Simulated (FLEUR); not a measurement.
# Collinear magnetic orders of FeNi3 (Awaruite) with FLEUR

Wanted: the moments of FeNi3 (Awaruite) and the energy of each order that was tried.

Method: PBE; all-electron FLAPW, Dirac cores, scalar-relativistic bands, in FLEUR MaX-R8.1.

## (1) The starting structure

It takes space group Pm-3m (No. 221, cubic). The conventional cell has a = 3.545 Å, b = 3.545 Å, c = 3.545 Å, α = 90.00°, β = 90.00°, γ = 90.00°. Fe has 12 Ni at 2.51 Å nearest. Nearest to Ni lie 4 Fe at 2.51 Å and 8 Ni at 2.51 Å. Farther neighbours are not listed.

As a file:

```
Fe Ni
1.0
     3.54500    0.00000    0.00000
     0.00000    3.54500    0.00000
     0.00000    0.00000    3.54500
Fe Ni
1 3
Cartesian
  0.0000 0.0000 0.0000
  0.0000 1.7725 1.7725
  1.7725 0.0000 1.7725
  1.7725 1.7725 0.0000
```

## (2) Start 1: ferro ++++

The parallel start comes first: it shows whether parallel moments hold.

inpgen writes inp.xml from crystal.txt; cutoffs, mixing, functional, smearing and local orbitals are then set in the file. The k list default-1 (kpts.xml, not shown) is a Γ-centred 8×8×8 mesh; where the ranks do not divide the number of points, some are split in two of half the weight.

The input, inp.xml:

```
<?xml version="1.0" encoding="UTF-8" standalone="no"?>
<fleurInput fleurInputVersion="0.39">
   <comment>
      FeNi3
   </comment>
   <calculationSetup>
      <cutoffs Kmax="3.6" Gmax="10.8" GmaxXC="10.8" numbands="0"/>
      <scfLoop itmax="90" minDistance="0.00002" maxIterBroyd="15" imix="Anderson" alpha="0.05" precondParam="0.0" spinf="2.0" sdNocoIR="T"/>
      <coreElectrons ctail="T" frcor="F" kcrel="0" coretail_lmax="0"/>
      <xcFunctional name="pbe" relativisticCorrections="F"/>
      <magnetism jspins="2"/>
      <soc l_soc="F" theta="0.0" phi="0.0" spav="F"/>
      <expertModes spex="0" secvar="F"/>
      <geometryOptimization l_f="F" forcealpha="1.0" forcemix="BFGS" epsdisp="0.00001" epsforce="0.00001"/>
      <ldaU l_linMix="F" mixParam="0.05" spinf="1.0"/>
   </calculationSetup>
   <cell>
      <bzIntegration valenceElectrons="70.0" mode="hist" fermiSmearingEnergy="0.00110248">
         <kPointListSelection listName="default-1"/>
         <xi:include xmlns:xi="http://www.w3.org/2001/XInclude" href="kpts.xml"> </xi:include>
      </bzIntegration>
      <xi:include xmlns:xi="http://www.w3.org/2001/XInclude" href="sym.xml"> </xi:include>
      <bulkLattice scale="1.0">
         <bravaisMatrix>
            <row-1>    6.6990791117069994     0.0000000000000000     0.0000000000000000</row-1>
            <row-2>    0.0000000000000000     6.6990791117069994     0.0000000000000000</row-2>
            <row-3>    0.0000000000000000     0.0000000000000000     6.6990791117069994</row-3>
         </bravaisMatrix>
      </bulkLattice>
   </cell>
   <atomSpecies>
      <species name="Iron (Fe) 2.800" element="Fe" atomicNumber="26">
         <mtSphere radius="2.31" gridPoints="763" logIncrement="0.016"/>
         <atomicCutoffs lmax="8" lnonsphr="6"/>
         <electronConfig flipSpins="F">
            <coreConfig>(1s1/2) (2s1/2) (2p1/2) (2p3/2)</coreConfig>
            <valenceConfig>(3s1/2) (3p1/2) (3p3/2) (4s1/2) (3d3/2) (3d5/2)</valenceConfig>
            <stateOccupation state="(3d3/2)" spinUp="1.4" spinDown="1.0"/>
            <stateOccupation state="(3d5/2)" spinUp="3.0" spinDown="0.6"/>
         </electronConfig>
         <energyParameters s="4" p="4" d="3" f="4"/>
         <lo type="SCLO" l="0" n="3" eDeriv="0"/>
         <lo type="SCLO" l="1" n="3" eDeriv="0"/>
      </species>
      <species name="Nickel (Ni1.001" element="Ni" atomicNumber="28">
         <mtSphere radius="2.31" gridPoints="763" logIncrement="0.016"/>
         <atomicCutoffs lmax="8" lnonsphr="6"/>
         <electronConfig flipSpins="F">
            <coreConfig>(1s1/2) (2s1/2) (2p1/2) (2p3/2)</coreConfig>
            <valenceConfig>(3s1/2) (3p1/2) (3p3/2) (4s1/2) (3d3/2) (3d5/2)</valenceConfig>
            <stateOccupation state="(3d3/2)" spinUp="1.6" spinDown="1.6"/>
            <stateOccupation state="(3d5/2)" spinUp="2.9005" spinDown="1.8995"/>
         </electronConfig>
         <energyParameters s="4" p="4" d="3" f="4"/>
         <lo type="SCLO" l="0" n="3" eDeriv="0"/>
         <lo type="SCLO" l="1" n="3" eDeriv="0"/>
      </species>
   </atomSpecies>
   <atomGroups>
      <atomGroup species="Iron (Fe) 2.800">
         <relPos label="                   1">.0000000000 .0000000000 .0000000000</relPos>
         <force calculate="T" relaxXYZ="TTT"/>
      </atomGroup>
      <atomGroup species="Nickel (Ni1.001">
         <relPos label="                   2">.0000000000 1.000/2.000 1.000/2.000</relPos>
         <relPos label="                   3">1.000/2.000 .0000000000 1.000/2.000</relPos>
         <relPos label="                   4">1.000/2.000 1.000/2.000 .0000000000</relPos>
         <force calculate="T" relaxXYZ="TTT"/>
      </atomGroup>
   </atomGroups>
   <output dos="F" band="F" slice="F">
      <bandDOS minEnergy="-.5*Htr" maxEnergy="0.5*Htr" sigma="0.015" storeEVData="T"/>
      <plotting iplot="0" polar="F">
         <plot TwoD="T" vec1="  1.0  0.0  0.0" vec2="  0.0  1.0  0.0" vec3="  0.0  0.0  1.0" zero="  0.0  0.0  0.0" file="plot"/>
      </plotting>
      <moessbauerParams electricFieldGradient="F" isomerShift="F" coreHyperfine="F" valenceHyperfine="F"/>
   </output>
</fleurInput>
```

The input, crystal.txt:

```
FeNi3
&input film=F cartesian=F /
3.54500000000  0.00000000000  0.00000000000
0.00000000000  3.54500000000  0.00000000000
0.00000000000  0.00000000000  3.54500000000
1.8897261246
1.0 1.0 1.0

4
26 0.00000000000  0.00000000000  0.00000000000 : 2.800
28 0.00000000000  0.50000000000  0.50000000000 : 1.001
28 0.50000000000  0.00000000000  0.50000000000 : 1.001
28 0.50000000000  0.50000000000  0.00000000000 : 1.001

&kpt div1=8 div2=8 div3=8 gamma=T /
```

The run is started by

```bash
$ OMP_NUM_THREADS=1 inpgen -f crystal.txt > inpgen.log  # inp.xml is then edited as shown
$ OMP_NUM_THREADS=1 mpirun -n 2 fleur_MPI > fleur.log
```

The program printed:

```text
Welcome to FLEUR        (www.flapw.de)
      MaX-Release 8.1          (www.max-centre.eu)

 ========== k-point set info ==========
 Selected k-point list: default-1
 k-point list type: mesh
 0 x 0 x 0
 Number of k points: 36

 ------------Calculation Setup---------------------------
 Number of MPI-tasks      :            2
 Number of PE/node        :            2
 Number of OMP-threads    :            1
 k-points in parallel     :            2
 pe's per k-point         :            1
 No of k-point loops      :           18
 Eigenvalue solver        :       lapack
 Number of basis functions:          275
 Approximate size of matrices (H+S) per k-point:         0.001 GB
 --------------------------------------------------------
 Iteration:     1   Distance:      22.35933134 me/bohr^3
 Iteration:     2   Distance:      10.25076726 me/bohr^3
 Iteration:     3   Distance:       7.36535256 me/bohr^3
 Iteration:     4   Distance:       8.95411062 me/bohr^3
 Iteration:     5   Distance:       5.25237690 me/bohr^3
 Iteration:     6   Distance:       1.14247582 me/bohr^3
 Iteration:     7   Distance:       1.91679976 me/bohr^3
 Iteration:     8   Distance:       1.00850323 me/bohr^3
 Iteration:     9   Distance:       0.65811784 me/bohr^3
 Iteration:    10   Distance:       0.07340843 me/bohr^3
 Iteration:    11   Distance:       0.07354585 me/bohr^3
 Iteration:    12   Distance:       0.03702455 me/bohr^3
 Iteration:    13   Distance:       0.02795536 me/bohr^3
 Iteration:    14   Distance:       0.01843802 me/bohr^3
 Iteration:    15   Distance:       0.01299657 me/bohr^3
 Iteration:    16   Distance:       0.00930953 me/bohr^3
 Iteration:    17   Distance:       0.00886524 me/bohr^3
 Iteration:    18   Distance:       0.00299322 me/bohr^3
 Iteration:    19   Distance:       0.00171514 me/bohr^3
 Iteration:    20   Distance:       0.00052400 me/bohr^3
 Iteration:    21   Distance:       0.00052094 me/bohr^3
 Iteration:    22   Distance:       0.00045370 me/bohr^3
 Iteration:    23   Distance:       0.00006129 me/bohr^3
 Iteration:    24   Distance:       0.00006501 me/bohr^3
 Iteration:    25   Distance:       0.00001877 me/bohr^3

 ********************************************************************
 Run finished successfully
 Stop message:
   all done
 ********************************************************************

--- out.xml (last complete iteration) ---
<iteration numberForCurrentRun="   25" overallNumber="   25">
         <energyParameters units="Htr">
            <atomicEP atomType="1" spin="1" branch="4s" branchLowest="-2.94" branchHighest="1.79" value="0.1697350851"/>
            <atomicEP atomType="1" spin="1" branch="4p" branchLowest="-1.68" branchHighest="2.36" value="0.3032545825"/>
            <atomicEP atomType="1" spin="1" branch="3d" branchLowest="-9.99" branchHighest="0.34" value="0.2194665401"/>
            <atomicEP atomType="1" spin="1" branch="4f" branchLowest="-9.99" branchHighest="3.43" value="0.6170478118"/>
            <loAtomicEP atomType="1" spin="1" branch="3s" branchLowest="-29.57" branchHighest="-2.94" value="-2.9427817115"/>
            <loAtomicEP atomType="1" spin="1" branch="3p" branchLowest="-25.11" branchHighest="-1.68" value="-1.6947517436"/>
            <atomicEP atomType="2" spin="1" branch="4s" branchLowest="-3.48" branchHighest="1.62" value="0.1932350731"/>
            <atomicEP atomType="2" spin="1" branch="4p" branchLowest="-2.01" branchHighest="2.22" value="0.3361857751"/>
            <atomicEP atomType="2" spin="1" branch="3d" branchLowest="-9.99" branchHighest="0.35" value="0.2524472277"/>
            <atomicEP atomType="2" spin="1" branch="4f" branchLowest="-9.99" branchHighest="3.59" value="0.6579392429"/>
            <loAtomicEP atomType="2" spin="1" branch="3s" branchLowest="-35.46" branchHighest="-3.48" value="-3.4783968753"/>
            <loAtomicEP atomType="2" spin="1" branch="3p" branchLowest="-30.42" branchHighest="-2.01" value="-2.0229912902"/>
            <atomicEP atomType="1" spin="2" branch="4s" branchLowest="-2.81" branchHighest="1.88" value="0.1786977104"/>
            <atomicEP atomType="1" spin="2" branch="4p" branchLowest="-1.55" branchHighest="2.45" value="0.3052710829"/>
            <atomicEP atomType="1" spin="2" branch="3d" branchLowest="-9.99" branchHighest="0.46" value="0.3098821353"/>
            <atomicEP atomType="1" spin="2" branch="4f" branchLowest="-9.99" branchHighest="3.52" value="0.6137947242"/>
            <loAtomicEP atomType="1" spin="2" branch="3s" branchLowest="-29.52" branchHighest="-2.81" value="-2.8185909288"/>
            <loAtomicEP atomType="1" spin="2" branch="3p" branchLowest="-25.07" branchHighest="-1.55" value="-1.5735080171"/>
            <atomicEP atomType="2" spin="2" branch="4s" branchLowest="-3.44" branchHighest="1.64" value="0.1794965138"/>
            <atomicEP atomType="2" spin="2" branch="4p" branchLowest="-1.98" branchHighest="2.23" value="0.3191061707"/>
            <atomicEP atomType="2" spin="2" branch="3d" branchLowest="-9.99" branchHighest="0.38" value="0.2745744949"/>
            <atomicEP atomType="2" spin="2" branch="4f" branchLowest="-9.99" branchHighest="3.60" value="0.6386369036"/>
            <loAtomicEP atomType="2" spin="2" branch="3s" branchLowest="-35.44" branchHighest="-3.44" value="-3.4453165160"/>
            <loAtomicEP atomType="2" spin="2" branch="3p" branchLowest="-30.40" branchHighest="-1.98" value="-1.9908718082"/>
         </energyParameters>
         <bandgap value="0.0144511404" units="eV"/>
         <sumValenceSingleParticleEnergies value="-63.2694693295" units="Htr"/>
         <FermiEnergy value="0.3358672767" units="Htr"/>
         <valenceDensity>
            <mtCharges spin="1">
               <mtCharge atomType="1" total="8.8947920" s="1.2083471" p="3.1919570" d="4.4745347" f="0.0151007"/>
               <mtCharge atomType="2" total="8.9414947" s="1.2251423" p="3.2013921" d="4.4953653" f="0.0145890"/>
            </mtCharges>
            <mtCharges spin="2">
               <mtCharge atomType="1" total="5.9425606" s="1.1927333" p="3.1901975" d="1.5383002" f="0.0164200"/>
               <mtCharge atomType="2" total="8.2660576" s="1.2378388" p="3.2398158" d="3.7708342" f="0.0133780"/>
            </mtCharges>
            <spinDependentCharge spin="1" total="37.4217654" interstitial="1.7024892" mtSpheres="35.7192762"/>
            <spinDependentCharge spin="2" total="32.5782346" interstitial="1.8375012" mtSpheres="30.7407335"/>
            <totalCharge value="70.0000000000"/>
         </valenceDensity>
         <coreStates atomType="     1" atomicNumber=" 26" spin="1" kinEnergy="    574.5813374526" eigValSum="   -361.4896812832" lostElectrons=" 0.000000">
            <state n="1" l="0" j="0.5" energy="-256.5806732404" weight="1.0000000000"/>
            <state n="2" l="0" j="0.5" energy="-29.5734826102" weight="1.0000000000"/>
            <state n="2" l="1" j="0.5" energy="-25.4172307266" weight="1.0000000000"/>
            <state n="2" l="1" j="1.5" energy="-24.9591473530" weight="2.0000000000"/>
         </coreStates>
         <coreStates atomType="     1" atomicNumber=" 26" spin="2" kinEnergy="    575.1417365867" eigValSum="   -361.3106251348" lostElectrons=" 0.000000">
            <state n="1" l="0" j="0.5" energy="-256.5809267992" weight="1.0000000000"/>
            <state n="2" l="0" j="0.5" energy="-29.5186828778" weight="1.0000000000"/>
            <state n="2" l="1" j="0.5" energy="-25.3765275005" weight="1.0000000000"/>
            <state n="2" l="1" j="1.5" energy="-24.9172439787" weight="2.0000000000"/>
         </coreStates>
         <coreStates atomType="     2" atomicNumber=" 28" spin="1" kinEnergy="    677.1676411775" eigValSum="   -427.8409135401" lostElectrons=" 0.000000">
            <state n="1" l="0" j="0.5" energy="-301.1099500821" weight="1.0000000000"/>
            <state n="2" l="0" j="0.5" energy="-35.4615055002" weight="1.0000000000"/>
            <state n="2" l="1" j="0.5" energy="-30.8513984841" weight="1.0000000000"/>
            <state n="2" l="1" j="1.5" energy="-30.2090297368" weight="2.0000000000"/>
         </coreStates>
         <coreStates atomType="     2" atomicNumber=" 28" spin="2" kinEnergy="    677.3321459974" eigValSum="   -427.7869056979" lostElectrons=" 0.000000">
            <state n="1" l="0" j="0.5" energy="-301.1101451411" weight="1.0000000000"/>
            <state n="2" l="0" j="0.5" energy="-35.4447967887" weight="1.0000000000"/>
            <state n="2" l="1" j="0.5" energy="-30.8391780183" weight="1.0000000000"/>
            <state n="2" l="1" j="1.5" energy="-30.1963928749" weight="2.0000000000"/>
         </coreStates>
         <allElectronCharges>
            <spinDependentCharge spin="1" total="57.4217654" interstitial="1.7024892" mtSpheres="55.7192762"/>
            <spinDependentCharge spin="2" total="52.5782346" interstitial="1.8375012" mtSpheres="50.7407335"/>
            <totalCharge value="110.0000000006"/>
         </allElectronCharges>
         <magneticMomentsInMTSpheres units="muBohr">
            <globalMagMoment atomType="1" vec="0.00000   0.00000   2.95223"/>
            <localMagMoment atomType="1" vec="0.00000   0.00000   2.95223"/>
            <globalMagMoment atomType="2" vec="0.00000   0.00000   0.67544"/>
            <localMagMoment atomType="2" vec="0.00000   0.00000   0.67544"/>
         </magneticMomentsInMTSpheres>
         <moessbauerParams unitsHFF="kG" unitsIS="e/bohr^3" unitsEFG="Htr/bohr^2">
         </moessbauerParams>
         <totalEnergy value="    -5835.3111887701" units="Htr">
            <sumOfEigenvalues value="    -3352.9532334614">
               <coreElectrons value="-3289.6837641320"/>
               <valenceElectrons value="-63.2694693295"/>
            </sumOfEigenvalues>
            <densityCoulombPotentialIntegral value="-8957.9880169307"/>
            <densityEffectivePotentialIntegral value="-9278.4904399772"/>
            <chargeDenXCDenIntegral value="-246.7585214106"/>
            <FockExchangeEnergyValence value="0.0000000000"/>
            <FockExchangeEnergyCore value="0.0000000000"/>
            <atomTypeDependentContributions atomType="1">
               <electronNucleiInteractionDifferentMTs value="1519.5923020349"/>
               <MadelungTerm value="-10.4132061766"/>
            </atomTypeDependentContributions>
            <atomTypeDependentContributions atomType="2">
               <electronNucleiInteractionDifferentMTs value="5476.8961851015"/>
               <MadelungTerm value="-28.1941720969"/>
            </atomTypeDependentContributions>
            <tkbTimesEntropy value="0.0003898915"/>
            <freeEnergy value="-5835.3115786616"/>
            <extrapolationTo0K value="-5835.3113837158"/>
         </totalEnergy>
         <densityConvergence units="me/bohr^3">
            <chargeDensity spin="1" distance="0.0000072817"/>
            <chargeDensity spin="2" distance="0.0000119092"/>
            <overallChargeDensity distance="0.0000061129"/>
            <spinDensity distance="0.0000187706"/>
         </densityConvergence>
      </iteration>
```

Run time: 44 s. Hardware: 2 MPI ranks of Arm Neoverse V1, shared host; peak memory 0.14 GiB.

Spin moment in the muffin-tin sphere by atom:

```
atom  spin moment in the muffin-tin sphere (μB)
 Fe1                                       2.95
 Ni2                                       0.68
 Ni3                                       0.68
 Ni4                                       0.68
```

Numbers from this step:

- free energy: -158786.9172 eV
- program's band gap on this mesh (in a metal only a level spacing): 0.01445 eV
- magnetization: 4.843 μB
- final state: ferromagnetic

After 25 cycles the largest moment stands at 2.95 μB.

[end of part 1 of 3]

[Logs and program files are shortened in this print: banners, set-up blocks, solver, clock and traceback lines can be left out without a mark of their own.]

[Logs are printed without paths, hosts, clocks, repeated set-up lines and the standing remarks that a program may print on its own settings, such as how far it seeks lower states.]

[Hosts, paths, dates, database ids (printed as entryN), source tags and the programs' standing remarks are cut or masked in the printed files.]

[Where a cell is said to come from a database of computed structures, the database is the Materials Project.]
